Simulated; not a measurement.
# Simulated STM of honeycomb GaN on Ir(111), part 3 of 3

Aim: Tersoff-Hamann images and vacuum spectra of honeycomb GaN on Ir(111).

Plane-wave DFT, PBE-D3(BJ), built-in PAW (the session's first sound run).

So far, work function, upper face (eV): step 2 (relaxing the slab) 5.20; step 3 (band densities for the images) 5.21.

### 4. The same run with other settings

Level of this step: plane-wave DFT, PBE-D3(BJ), built-in PAW; Tersoff-Hamann images.

A run with a changed input: it repeats the earlier run that gave the images with kpoints.mp_grid.grid from [12, 12, 1] to [3, 3, 1]; its output block differs too.

Input file input.yaml:

```yaml
crystal:
  lattice:
    - [5.5598830923, 0.0, 0.0]
    - [-2.7799415461, 4.815, 0.0]
    - [0.0, 0.0, 26.6510751011]
  atoms:
    - { symbol: Ir, position: [0.0, 0.0, 0.318936477] }
    - { symbol: Ir, position: [0.0, 0.5, 0.318936477] }
    - { symbol: Ir, position: [0.5, 0.0, 0.318936477] }
    - { symbol: Ir, position: [0.5, 0.5, 0.318936477] }
    - { symbol: Ir, position: [0.3333333333, 0.1666666667, 0.4021235539] }
    - { symbol: Ir, position: [0.3333333333, 0.6666666667, 0.4021235539] }
    - { symbol: Ir, position: [0.8333333333, 0.1666666667, 0.4021235539] }
    - { symbol: Ir, position: [0.8333333333, 0.6666666667, 0.4021235539] }
    - { symbol: Ir, position: [0.1697609137, 0.3331953301, 0.4834789701] }
    - { symbol: Ir, position: [0.1666666667, 0.8333333333, 0.4828086109] }
    - { symbol: Ir, position: [0.6668046699, 0.3365655836, 0.4834789701] }
    - { symbol: Ir, position: [0.6634344164, 0.8302390863, 0.4834789701] }
    - { symbol: Ir, position: [0.0022689049, 4.55501e-05, 0.5638050079] }
    - { symbol: Ir, position: [-4.55501e-05, 0.5022233548, 0.5638050079] }
    - { symbol: Ir, position: [0.4977766452, -0.0022689049, 0.5638050079] }
    - { symbol: Ir, position: [0.5, 0.5, 0.5681507543] }
    - { symbol: "N", position: [0.5, 0.5, 0.6501307779] }
    - { symbol: "N", position: [0.8333333333, 0.1666666667, 0.6768189868] }
    - { symbol: "N", position: [0.1666666667, 0.8333333333, 0.6787049737] }
    - { symbol: Ga, position: [0.4984330369, 0.8443988043, 0.6589912922] }
    - { symbol: Ga, position: [0.8459657674, 0.5015669631, 0.6589912922] }
    - { symbol: Ga, position: [0.1556011957, 0.1540342326, 0.6589912922] }
kpoints:
  mp_grid: { grid: [3, 3, 1] }
hamiltonian:
  xc: pbe
  dispersion: d3bj
scf:
  occupations: { method: fermi_dirac, width: 0.05 }
  convergence: { dr2_threshold: 1.0e-09 }
  n_extra_bands: 41
efield:
  axis: 3
  dipole_correction: true
  ramp_position: 0.97
  ramp_width: 0.06
output:
  band_densities: [{ e_range: [-0.5, 0] }, { e_range: [0, 0.5] }]
  write_potential: true
  write_density: true
  volumetric_format: npy
```

The run is started by

```bash
dft run input.yaml --threads 4 --pin off --max-ram 12288MiB --backend cpu --events-out ev --progress --plain --runs-dir out
```

Numbers of over 12 decimals in the logs are rounded to 6 here.

Output:

```text
[...]
Crystal: 22 atoms, lattice volume = 713.472 Å³
Basis set: ecut = 420 eV, 13997 PW (Γ)
Bands: 204, of which v1, the nominal top of the filled ones, is band 163 counted from 1 (162 counted from 0)
Symmetry: 3 space group operations
[...]
k-points: 3 of 9 (time reversal used)
[...]
SCF iter   1: F=—  HF=-203469.746227 eV  |F-HF|=—  |Δ(HF+E_count)|=         —  Δρ=1.45e-2  dr2=2.63e1  ethr=1.77e-3  p=0.094 e·Å  D=2.38e-2 V/Å  ΔV_dip=-0.63 eV  dr2_dipole=1.03e1  V_vac-E_F(+/−)=4.75/5.38 eV  ⟨swp⟩=7.3  Hψ=2370  notcnv=0  defer=54
[...]
SCF iter  14: F=-203469.491124 eV  HF=-203469.491124 eV  |F-HF|=5.53e-10  |Δ(HF+E_count)|=  1.75e-10  Δρ=1.14e-7  dr2=2.27e-10  ethr=1.00e-12  p=0.043 e·Å  D=1.08e-2 V/Å  ΔV_dip=-0.29 eV  dr2_dipole=2.41e-11  V_vac-E_F(+/−)=5.17/5.46 eV  ⟨swp⟩=15.3  Hψ=2019  notcnv=0
SCF 1 converged in 14 iterations: F = -203469.491124 eV  dr2 = 2.27e-10
[...]
SCF converged after 14 iterations
Free energy (F): -203469.491124 eV
[...]
Internal energy: -203469.264195 eV  (E = F + TS)
E sigma→0 (E₀):  -203469.377659 eV
Entropy (-TS):   -0.226929 eV (-10.315 meV/atom)
Fermi energy:    5.998954 eV
Dipole field:    D = 0.010781 V/Å  (p = 0.042508 e·Å, saw-weighted, corrected)
Work function:   Φ+ = 5.1740 eV   Φ− = 5.4613 eV
[...]
--- Band table (eV) ---
  k-point 0: bands = [... 159 lower, 6.6621, 6.6621, 6.6951, 6.7920, 6.7920, 6.8123, 6.8189, 6.8189, ... 37 higher]
  k-point 1: bands = [... 159 lower, 5.5737, 5.7156, 5.7334, 5.9314, 5.9445, 6.0461, 6.1262, 6.1844, ... 37 higher]
  k-point 2: bands = [... 159 lower, 5.6967, 5.7163, 5.7303, 5.8648, 5.9070, 6.0061, 6.0128, 6.1185, ... 37 higher]
--- Band densities, each state counted as filled ---
  window                                       electrons  max residual (eV)  cut levels
  e_range: [-0.5, 0]                           13.111111             1.7e-6           0
  e_range: [0, 0.5]                            11.111111             1.1e-5           0
```

Run time: 14 s. Hardware: 4 threads of Intel Xeon Platinum 8488C (Sapphire Rapids), shared host; peak memory 2.1 GiB; 54 s of CPU time.

```
                                      quantity  this run  earlier run  difference
                work function, upper face (eV)     5.174        5.210      -0.036
                work function, lower face (eV)     5.461        5.476      -0.014
                 dipole along the normal (e·Å)   0.04251      0.03935      0.0032
                decay constant at -0.5 V (Å⁻¹)     1.281        1.281     -8.4e-4
corrugation at -0.5 V, setpoint from 3.5 Å (Å)    0.7925       0.7291       0.063
                decay constant at +0.5 V (Å⁻¹)     1.197        1.182       0.015
corrugation at +0.5 V, setpoint from 3.5 Å (Å)    0.8410       0.5488        0.29
```

What moves beyond 0.01 in its unit (for the dipole 0.5 % and 5e-5 e·Å, for corrugations under 0.1 Å a tenth of their size): corrugation at +0.5 V, setpoint from 3.5 Å (+0.292 Å), dipole along the normal (+0.00315 e·Å), corrugation at -0.5 V, setpoint from 3.5 Å (+0.0634 Å), work function, upper face (-0.0358 eV) and decay constant at +0.5 V (+0.0152 Å⁻¹), among others.

The change shows in the results, which are not taken further.

### 5. The same run with other settings

An input spoilt on purpose, to show how the run answers: it repeats the earlier run that gave the images with efield.axis from 3 to 0, and scf.max_iter set to 60; its output block differs too.

input.yaml: that of step 4 with these lines changed.

```diff
@@ -29,3 +29,3 @@
 kpoints:
-  mp_grid: { grid: [3, 3, 1] }
+  mp_grid: { grid: [12, 12, 1] }
 hamiltonian:
@@ -37,4 +37,5 @@
   n_extra_bands: 41
+  max_iter: 60
 efield:
-  axis: 3
+  axis: 0
   dipole_correction: true
```

Output:

```text
Error: invalid value for `efield.axis`: must be in [1, 3]; got 0
```

The job ended after 0.03 s (4 threads; peak memory 0.039 GiB).

The program refused the input before any cycle.

The program's message: “Error: invalid value for `efield.axis`: must be in [1, 3]; got 0”

The fault put into the input: an axis of 0, outside the range 1 to 3.

### 6. Outcome

| Property | Result |
| --- | --- |
| work function | 5.21 eV |
| filled states, sample bias -0.1 V, setpoint the mean density at 3.5 Å | corrugation 0.67 Å, highest over N |
| filled states, sample bias -0.5 V, setpoint the mean density at 3.5 Å | corrugation 0.73 Å, highest over N |
| filled states, sample bias -1 V, setpoint the mean density at 3.5 Å | corrugation 0.80 Å, highest over N |
| empty states, sample bias +0.1 V, setpoint the mean density at 3.5 Å | corrugation 0.56 Å, highest over N |
| empty states, sample bias +0.5 V, setpoint the mean density at 3.5 Å | corrugation 0.55 Å, highest over N |
| empty states, sample bias +1 V, setpoint the mean density at 3.5 Å | corrugation 0.43 Å, highest over N |

**Reading.** The bright spots lie over N in the filled states and over N in the empty states, with corrugations from 0.43 to 0.80 Å. Between 3 and 5 Å the density falls as exp(−2κz) with κ from 1.16 to 1.31 Å⁻¹, so the current drops by a factor of 10 to 14 per ångström. Windows of 0.1 eV or less hold few states of the mesh, so their images are sensitive to sampling. The Tersoff-Hamann model takes an s-wave tip and leaves out forces between tip and sample. The metal is strained in the plane to fit the layer, and one registry was run. Spin-orbit coupling is left out, which matters for the bands of elements this heavy.

[Logs are printed without paths, hosts, clocks, repeated set-up lines and the standing remarks that a program may print on its own settings, such as how far it seeks lower states.]

[Hosts, paths, dates, database ids (printed as entryN), source tags and the programs' standing remarks are cut or masked in the printed files.]
